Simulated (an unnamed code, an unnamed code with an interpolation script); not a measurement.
# From a coarse GW mesh to bands everywhere: KRb2ScF6 (Fm-3m), part 2 of 3

G0W0 gives levels on a mesh alone; what do the bands of KRb2ScF6 (Fm-3m) look like between the points?

unnamed code; LDA, Wannier functions and G0W0, plane waves, PAW. Known limits of the many-body steps: not at the basis limit; no spin-orbit coupling.

So far. Step 2 (LDA bands): The gap is direct, at Γ.

**3. Wannier functions (F:2p Rb:5s Rb:4p Sc:3d) on 8×8×8**

Localised functions give a small Hamiltonian that interpolates between mesh points at no cost.

This step: maximally localised Wannier functions, LDA, plane waves, PAW; PAW set soft_1.

The input, input.yaml:

```yaml
crystal:
  lattice:
    - [0.0, 4.5095, 4.5095]
    - [4.5095, 0.0, 4.5095]
    - [4.5095, 4.5095, 0.0]
  atoms:
    - { symbol: K, position: [0.5, 0.5, 0.5] }
    - { symbol: Rb, position: [0.25, 0.25, 0.25] }
    - { symbol: Rb, position: [0.75, 0.75, 0.75] }
    - { symbol: Sc, position: [0.0, 0.0, 0.0] }
    - { symbol: F, position: [0.78, 0.22, 0.22] }
    - { symbol: F, position: [0.22, 0.78, 0.22] }
    - { symbol: F, position: [0.22, 0.78, 0.78] }
    - { symbol: F, position: [0.78, 0.22, 0.78] }
    - { symbol: F, position: [0.22, 0.22, 0.78] }
    - { symbol: F, position: [0.78, 0.78, 0.22] }
kpoints:
  mp_grid: { grid: [4, 4, 4] }
hamiltonian:
  xc: lda
  pseudopotentials: { kind: paw, paw: { folder: soft_1 }, xc_functional: pbe }
scf:
  occupations: { method: fixed }
  n_extra_bands: 97
output:
  wannier:
    kmesh: [8, 8, 8]
    projections:
      - { species: F, l: p, shell: 2 }
      - { species: Rb, l: s, shell: 5 }
      - { species: Rb, l: p, shell: 4 }
      - { species: Sc, l: d, shell: 3 }
    minimise: true
    write_hr: true
    seedname: w
    conv_tol: 1.0e-06
    max_iter: 20000
    stability_check: false
    disentanglement:
      window: [-6.1, 13.94]
      frozen_window: [-6.1, 9.75]
      conv_tol: 1.0e-08
```

Run with:

```bash
dft run input.yaml --threads 2 --pin off --max-ram 92160MiB --backend cuda --events-out ev --progress --plain --runs-dir out --devices 1 --max-vram 13GiB
```

Numbers of over 12 decimals in the logs are rounded to 6 here.

The log of the run:

```text
[...]
GPUs: using 1 of 1 available (devices: 1).
[...]
GPU FFT provider: cuFFT
GPU libraries: cuBLAS 13.8.2, cuFFT 12.4.0, cuSOLVER 12.3.4
Crystal: 10 atoms, lattice volume = 183.407 Å³
Basis set: ecut = 420 eV, 3647 PW (Γ)
Bands: 137, of which v1, the nominal top of the filled ones, is band 40 counted from 1 (39 counted from 0)
Symmetry: 48 space group operations
[...]
k-points: 8 of 64
[...]
GPU buffer pool allocated for 91125 grid points (all kernels)
[...]
SCF iter   1: F=—  HF=-14716.644699 eV  |F-HF|=—  |Δ(HF+E_count)|=         —  Δρ=1.61e-1  dr2=4.15e1  ethr=3.10e-3  ⟨swp⟩=4.4  Hψ=3970  notcnv=0  defer=745
[...]
SCF iter   9: F=-14705.843129 eV  HF=-14705.843129 eV  |F-HF|=2.57e-8  |Δ(HF+E_count)|=   2.25e-8  Δρ=4.77e-6  dr2=3.71e-8  ethr=1.25e-10  ⟨swp⟩=13.9  Hψ=8725  notcnv=0
SCF 1 converged in 9 iterations: F = -14705.843129 eV  dr2 = 3.71e-8
[...]
NSCF: frozen V_eff on 8 k-points
the band table was solved once the SCF had ended and its energy, with any forces and stress, was formed, with the checks that follow a solve (3907 applications of the Hamiltonian). They found nothing against the state; the energy, forces and stress were not computed again (output.eigenvalues in the input reference)
[...]
the Wannier pass solved 32 of the 512 points of its mesh, and has the states at the others by symmetry: states obtained by the crystal's operations at points that were solved too leave a residual of 5.07e-13 eV (read by the count's bands and the next), within 5.56e-6 eV
SCF converged after 9 iterations
Free energy (F): -14705.843129 eV
[...]
Internal energy: -14705.843129 eV  (E = F + TS)
E sigma→0 (E₀):  -14705.843129 eV
Fermi energy:    1.119091 eV
[...]
--- Band table (eV; the first three rows and the last of 8) ---
  k-point 0: bands = [... 36 lower, 0.9141, 1.1191, 1.1191, 1.1191, 7.3499, 8.6048, 8.6048, 8.6048, ... 93 higher]
  k-point 1: bands = [... 36 lower, 0.8280, 1.0628, 1.0628, 1.0805, 7.9626, 8.6670, 8.6670, 8.6763, ... 93 higher]
  k-point 2: bands = [... 36 lower, 0.7437, 1.0044, 1.0044, 1.0336, 8.7273, 8.7273, 8.7284, 9.2907, ... 93 higher]
  k-point 7: bands = [... 36 lower, 0.7918, 0.8642, 1.0146, 1.0146, 8.7275, 8.7275, 8.7978, 9.8074, ... 93 higher]
Wannier search: line search 1 of at most 20000: gauge-dependent spread (as the search counts it) 2.9283905 Å², largest recent change 8.3e-1 Å² against conv_tol 1.0e-6 Å², 0 stops escaped
```

Wall time 35 s (1 × NVIDIA H100 80GB HBM3 (shared by 6 runs) with 2 threads of AMD EPYC 7R13 (Zen 3), shared host); peak memory 2.3 GiB.

w.win, one line in 2:

```text
! dft wannier90 interface
! states of the run's bands (counted from 1): 1-59
num_wann  = 31
conv_tol = 1e-6
dis_win_min = -6.1
dis_froz_min = -6.1
dis_num_iter = 10000
guiding_centres = true

Ang
                   4.5095                      0.0                   4.5095
end unit_cell_cart
begin atoms_frac
Rb                      0.25                     0.25                     0.25
Sc                       0.0                      0.0                      0.0
F                       0.22                     0.78                     0.22
F                       0.78                     0.22                     0.78
F                       0.78                     0.78                     0.22
```

This step gave:

| Item | Value |
| --- | --- |
| gauge-invariant spread | 39.43 Å² |
| diagonal spread | 0.01782 Å² |
| off-diagonal spread | 1.861 Å² |
| total spread | 41.31 Å² |
| least projectability | 0.6985 |
| localisation steps | 69 |
| disentanglement steps | 133 |
| r.m.s. interpolation error | 0.001079 eV |
| r.m.s. error near the gap | 0.001218 eV |

Near the gap the model misses directly solved bands by 1.2 meV r.m.s. and by 38 meV at most in the window tested. This tests the starting bands, not the corrections carried with them.

Wannier functions, by row:

| function | x (Å) | y (Å) | z (Å) | spread (Å²) | nearest atom | distance (Å) |
| --- | --- | --- | --- | --- | --- | --- |
| 1 | 1.985 | 4.51 | 4.51 | 0.618 | F5 | 0.001 |
| 2 | 2.052 | 4.509 | 4.509 | 0.735 | F5 | 0.067 |
| 3 | 1.985 | 4.509 | 4.51 | 0.618 | F5 | 0.001 |
| 4 | 4.509 | 1.985 | 4.51 | 0.618 | F6 | 0.001 |
| 5 | 4.509 | 1.985 | 4.509 | 0.618 | F6 | 0.001 |
| 6 | 4.51 | 2.052 | 4.509 | 0.735 | F6 | 0.067 |
| 7 | 7.034 | 4.509 | 4.51 | 0.618 | F7 | 0.001 |
| 8 | 6.967 | 4.509 | 4.509 | 0.735 | F7 | 0.067 |
| 9 | 7.034 | 4.509 | 4.51 | 0.618 | F7 | 0.001 |
| 10 | 4.509 | 7.034 | 4.51 | 0.618 | F8 | 0.001 |
| 11 | 4.51 | 7.034 | 4.51 | 0.618 | F8 | 0.001 |
| 12 | 4.51 | 6.967 | 4.509 | 0.735 | F8 | 0.067 |
| 13 | 4.51 | 4.509 | 2.052 | 0.735 | F9 | 0.067 |
| 14 | 4.509 | 4.51 | 1.985 | 0.618 | F9 | 0.001 |
| 15 | 4.509 | 4.51 | 1.985 | 0.618 | F9 | 0.001 |
| 16 | 4.51 | 4.509 | 6.967 | 0.735 | F10 | 0.067 |
| 17 | 4.509 | 4.51 | 7.034 | 0.618 | F10 | 0.001 |
| 18 | 4.509 | 4.509 | 7.034 | 0.618 | F10 | 0.001 |
| 19 | 2.255 | 2.255 | 2.255 | 8.642 | Rb2 | 0 |
| 20 | 6.764 | 6.764 | 6.764 | 8.642 | Rb3 | 0 |
| 21 | 2.255 | 2.255 | 2.255 | 1.018 | Rb2 | 0 |
| 22 | 2.255 | 2.255 | 2.255 | 1.018 | Rb2 | 0 |
| 23 | 2.255 | 2.255 | 2.255 | 1.018 | Rb2 | 0 |
| 24 | 6.764 | 6.764 | 6.764 | 1.018 | Rb3 | 0 |
| 25 | 6.764 | 6.764 | 6.764 | 1.018 | Rb3 | 0 |
| 26 | 6.764 | 6.764 | 6.764 | 1.018 | Rb3 | 0 |
| 27 | 0 | 0 | 0 | 1.199 | Sc4 | 0 |
| 28 | 0 | 0 | 0 | 1.233 | Sc4 | 0 |
| 29 | 0 | 0 | 0 | 1.233 | Sc4 | 0 |
| 30 | 0 | 0 | 0 | 1.199 | Sc4 | 0 |
| 31 | 0 | 0 | 0 | 1.233 | Sc4 | 0 |

Frozen up to 8.63 eV; above it the model need not follow the bands. Electronic bands along the path, in eV, zero at the valence-band top:

| point | band 37 | band 38 | band 39 | band 40 | band 41 | band 42 | band 43 | band 44 |
| --- | --- | --- | --- | --- | --- | --- | --- | --- |
| Γ | -0.21 | 0.00 | 0.00 | 0.00 | 6.23 | 7.49 | 7.49 | 7.49 |
| halfway | -0.23 | -0.11 | -0.11 | -0.01 | 7.01 | 7.51 | 7.60 | 7.60 |
| X | -0.25 | -0.25 | -0.25 | -0.01 | 7.52 | 7.68 | 7.68 | 8.17 |
| halfway | -0.28 | -0.24 | -0.24 | -0.02 | 7.54 | 7.67 | 7.67 | 8.25 |
| U | -0.33 | -0.21 | -0.20 | -0.05 | 7.57 | 7.66 | 7.66 | 8.47 |
| jump to K | -0.33 | -0.21 | -0.20 | -0.05 | 7.57 | 7.66 | 7.66 | 8.47 |
| halfway | -0.25 | -0.09 | -0.07 | -0.05 | 7.11 | 7.56 | 7.57 | 7.59 |
| Γ | -0.21 | 0.00 | 0.00 | 0.00 | 6.23 | 7.49 | 7.49 | 7.49 |
| halfway | -0.29 | -0.06 | -0.06 | -0.04 | 6.84 | 7.55 | 7.55 | 7.56 |
| L | -0.38 | -0.11 | -0.11 | -0.09 | 7.61 | 7.61 | 7.61 | 8.17 |
| halfway | -0.36 | -0.17 | -0.11 | -0.10 | 7.61 | 7.61 | 7.65 | 8.35 |
| W | -0.33 | -0.26 | -0.10 | -0.10 | 7.61 | 7.61 | 7.68 | 8.71 |
| halfway | -0.28 | -0.25 | -0.20 | -0.03 | 7.55 | 7.66 | 7.68 | 8.32 |
| X | -0.25 | -0.25 | -0.25 | -0.01 | 7.52 | 7.68 | 7.68 | 8.17 |

The same for Kohn-Sham, solved directly:

| point | band 37 | band 38 | band 39 | band 40 | band 41 | band 42 | band 43 | band 44 |
| --- | --- | --- | --- | --- | --- | --- | --- | --- |
| Γ | -0.20 | 0.00 | 0.00 | 0.00 | 6.23 | 7.49 | 7.49 | 7.49 |
| X | -0.25 | -0.25 | -0.25 | -0.01 | 7.52 | 7.68 | 7.68 | 8.17 |
| U | -0.33 | -0.21 | -0.20 | -0.05 | 7.57 | 7.66 | 7.66 | 8.47 |
| K | -0.33 | -0.21 | -0.20 | -0.05 | 7.57 | 7.66 | 7.66 | 8.47 |
| Γ | -0.20 | 0.00 | 0.00 | 0.00 | 6.23 | 7.49 | 7.49 | 7.49 |
| L | -0.38 | -0.11 | -0.11 | -0.09 | 7.61 | 7.61 | 7.61 | 8.17 |
| W | -0.33 | -0.25 | -0.10 | -0.10 | 7.61 | 7.61 | 7.68 | 8.69 |
| X | -0.25 | -0.25 | -0.25 | -0.01 | 7.52 | 7.68 | 7.68 | 8.17 |

**4. G0W0 at every point of the mesh: 4×4×4 mesh, 765 empty bands, screening to 150 eV, PAW set soft_1 files**

Now the one-shot GW correction: screening in the RPA, then the self-energy of the levels asked for.

This step: G0W0 on LDA, plane waves, PAW; PAW set soft_1.

input.yaml, the sections that differ from step 3:

```yaml
scf:
  occupations: { method: fixed }
gw:
  n_empty_bands: 765
  ecut_chi: 150.0
  qp_bands: [v24, c5]
  screening: { model: contour_deformation }
# crystal, kpoints, hamiltonian: as in step 3
# output: removed
```

The log of the run:

```text
GPUs: using 1 of 1 available (devices: 1).
[...]
GPU FFT provider: cuFFT
GPU libraries: cuBLAS 13.8.2, cuFFT 12.4.0, cuSOLVER 12.3.4
Crystal: 10 atoms, lattice volume = 183.407 Å³
Basis set: ecut = 420 eV, 3647 PW (Γ)
Bands: 50, of which v1, the nominal top of the filled ones, is band 40 counted from 1 (39 counted from 0)
Symmetry: 48 space group operations
[...]
k-points: 8 of 64
[...]
GPU buffer pool allocated for 91125 grid points (all kernels)
[...]
SCF iter   1: F=—  HF=-14716.644345 eV  |F-HF|=—  |Δ(HF+E_count)|=         —  Δρ=1.61e-1  dr2=4.15e1  ethr=3.10e-3  ⟨swp⟩=4.9  Hψ=1457  notcnv=0  defer=51
[...]
SCF iter   9: F=-14705.843129 eV  HF=-14705.843129 eV  |F-HF|=1.92e-8  |Δ(HF+E_count)|=   2.23e-8  Δρ=4.00e-6  dr2=5.22e-8  ethr=1.25e-10  ⟨swp⟩=10.8  Hψ=1920  notcnv=0
SCF 1 converged in 9 iterations: F = -14705.843129 eV  dr2 = 5.22e-8
[...]
G₀W₀ screening: q 1/8
[... further progress lines ...]
[...]
SCF converged after 9 iterations
Free energy (F): -14705.843129 eV
[...]
Internal energy: -14705.843129 eV  (E = F + TS)
E sigma→0 (E₀):  -14705.843129 eV
Fermi energy:    1.119152 eV
[...]
--- Band table (eV; the first three rows and the last of 8) ---
  k-point 0: bands = [... 36 lower, 0.9142, 1.1192, 1.1192, 1.1192, 7.3500, 8.6047, 8.6047, 8.6047, ... 6 higher]
  k-point 1: bands = [... 36 lower, 0.8280, 1.0628, 1.0628, 1.0805, 7.9626, 8.6669, 8.6669, 8.6763, ... 6 higher]
  k-point 2: bands = [... 36 lower, 0.7438, 1.0044, 1.0044, 1.0337, 8.7272, 8.7272, 8.7284, 9.2907, ... 6 higher]
  k-point 7: bands = [... 36 lower, 0.7919, 0.8643, 1.0146, 1.0146, 8.7274, 8.7274, 8.7977, 9.8074, ... 6 higher]
--- G₀W₀: contour deformation, 6 samples at zero and on the imaginary axis and 4 off it, 64 q-points, 765 empty bands' worth ---
  eigenvalues of the whole cell's RPA ε∞ on this k-mesh (on a slab, of 1 + 4πα/V) = 2.0834, 2.0834, 2.0834; static W/v taken at q = 0 is 0.479989
  bands read: the sum over 805 bands ends inside a degenerate multiplet in 2 slots, whose members it reads at an even weight; the widest, k=0: bands 804 to 806 (counted from 1) at 2/3 each
  `?` marks the rows in doubt; gw_qp.tsv's column doubts and the gw_qp event give each row's grounds
    ik  band        ε_KS         Σx   Σc(E_QP)       V_xc       Z   E_QP_lin       E_QP  E_QP is
     0    17     -5.9532   -24.4216     2.6344   -18.7822  0.8340    -8.9810    -8.9581  root
     0    18     -5.9532   -24.4216     2.6344   -18.7822  0.8340    -8.9810    -8.9581  root
     0    19     -5.9532   -24.4216     2.6344   -18.7822  0.8340    -8.9810    -8.9581  root
     0    20     -5.7719   -24.8241     2.5650   -19.2614  0.8438    -8.8323    -8.7696  root
     0    21     -5.7719   -24.8241     2.5650   -19.2614  0.8438    -8.8323    -8.7696  root
     0    22     -5.7719   -24.8241     2.5650   -19.2614  0.8438    -8.8323    -8.7696  root
     0    23     -0.7723   -29.6440     5.6243   -21.8962  0.7692    -2.9662    -2.8958  root
     0    24     -0.6056   -30.0355     5.4431   -22.6233  0.7690    -2.6322    -2.5747  root
     0    25     -0.6056   -30.0355     5.4431   -22.6233  0.7690    -2.6322    -2.5747  root
     0    26     -0.3707   -28.4819     5.2536   -21.1466  0.7717    -2.5207    -2.4525  root
     0    27     -0.3707   -28.4819     5.2536   -21.1466  0.7717    -2.5207    -2.4525  root
     0    28     -0.3707   -28.4819     5.2536   -21.1466  0.7717    -2.5207    -2.4525  root
     0    29      0.1668   -30.1297     5.4231   -22.6095  0.7761    -1.9932    -1.9304  root
     0    30      0.1668   -30.1297     5.4231   -22.6095  0.7761    -1.9932    -1.9304  root
[...]
0    42      8.6047   -10.9097    -5.6007   -19.5064  0.8136    11.7060    11.6007  root ?
     0    43      8.6047   -10.9097    -5.6007   -19.5064  0.8136    11.7060    11.6007  root ?
     0    44      8.6047   -10.9097    -5.6007   -19.5064  0.8136    11.7060    11.6007  root ?
[...]
1    42      8.6669   -11.2442    -5.6472   -19.9121  0.8109    11.7969    11.6876  root ?
     1    43      8.6669   -11.2442    -5.6472   -19.9121  0.8109    11.7969    11.6876  root ?
     1    44      8.6763   -11.2395    -5.6886   -19.9571  0.8104    11.8162    11.7054  root ?
[...]
2    41      8.7272   -11.5545    -5.6971   -20.2959  0.8083    11.8849    11.7715  root ?
     2    42      8.7272   -11.5545    -5.6971   -20.2959  0.8083    11.8849    11.7715  root ?
     2    43      8.7284   -11.1435    -5.7263   -19.8894  0.8103    11.8591    11.7479  root ?
[...]
3    42      8.6257   -10.8265    -5.6734   -19.5094  0.8130    11.7430    11.6352  root ?
     3    43      8.7153   -11.5661    -5.6869   -20.2974  0.8084    11.8727    11.7596  root ?
     3    44      8.7153   -11.5661    -5.6869   -20.2974  0.8084    11.8727    11.7596  root ?
[...]
4    41      8.6854   -11.0619    -5.7220   -19.8121  0.8108    11.8248    11.7136  root ?
     4    42      8.7622   -11.6027    -5.7226   -20.3735  0.8076    11.9251    11.8104  root ?
[...]
6    42      8.7976   -12.0480    -5.7495   -20.8795  0.8046    11.9987    11.8796  root ?
     6    43      8.7976   -12.0480    -5.7495   -20.8795  0.8046    11.9987    11.8796  root ?
[...]
7    38      0.8643   -30.4727     5.5232   -22.9112  0.7757    -1.2298    -1.1741  root
     7    39      1.0146   -30.9849     5.5760   -23.3897  0.7751    -1.0583    -1.0045  root
     7    40      1.0146   -30.9849     5.5760   -23.3897  0.7751    -1.0583    -1.0045  root
     7    41      8.7274   -11.3323    -5.7394   -20.1158  0.8089    11.8853    11.7715  root ?
     7    42      8.7274   -11.3323    -5.7394   -20.1158  0.8089    11.8853    11.7715  root ?
     7    43      8.7977   -12.0475    -5.7508   -20.8806  0.8046    11.9991    11.8800  root ?
     7    44      9.8074    -7.0036    -3.1622   -12.0251  0.8681    11.6898    11.6668  root
     7    45      9.8074    -7.0036    -3.1622   -12.0251  0.8681    11.6898    11.6668  root
```

The job ended after 2.3 min (1 × NVIDIA H100 80GB HBM3 (shared by 6 runs) with 2 threads; peak memory 2.2 GiB).

This step gave:

| Property | Result |
| --- | --- |
| bands summed | 805 |
| RPA ε∞ on this mesh (eigenvalues) | 2.083, 2.083, 2.083 |
| plane waves in the screening matrix | 749 |
| q-points in the mesh | 64 |
| G0W0 gap on the mesh | 9.818 eV |
| k of the valence top | 0, 0, 0 |
| k of the conduction bottom | 0, 0, 0 |
| starting gap on the mesh | 6.231 eV |
| Z at the valence top | 0.7748 |
| Z at the conduction bottom | 0.8857 |
| least direct G0W0 gap on the computed points | 9.818 eV |

The gap on the mesh goes from 6.23 eV to 9.82 eV, a correction of +3.59 eV. Between the two edge states, bare exchange in place of the xc potential would open the gap by 12.39 eV, and correlation takes back 8.80 eV.

(Continued in part 3 of 3.)

[Paths, hosts, dates, memory and timing lines, banners, echoed tables and standing remarks are left out of the program output.]

[Logs are printed without paths, hosts, clocks, repeated set-up lines and the standing remarks that a program may print on its own settings, such as how far it seeks lower states.]

[Runs of the session that timed out or met a known fault of the program may be left out.]

[Hosts, paths, dates, database ids (printed as entryN), source tags and the programs' standing remarks are cut or masked in the printed files.]
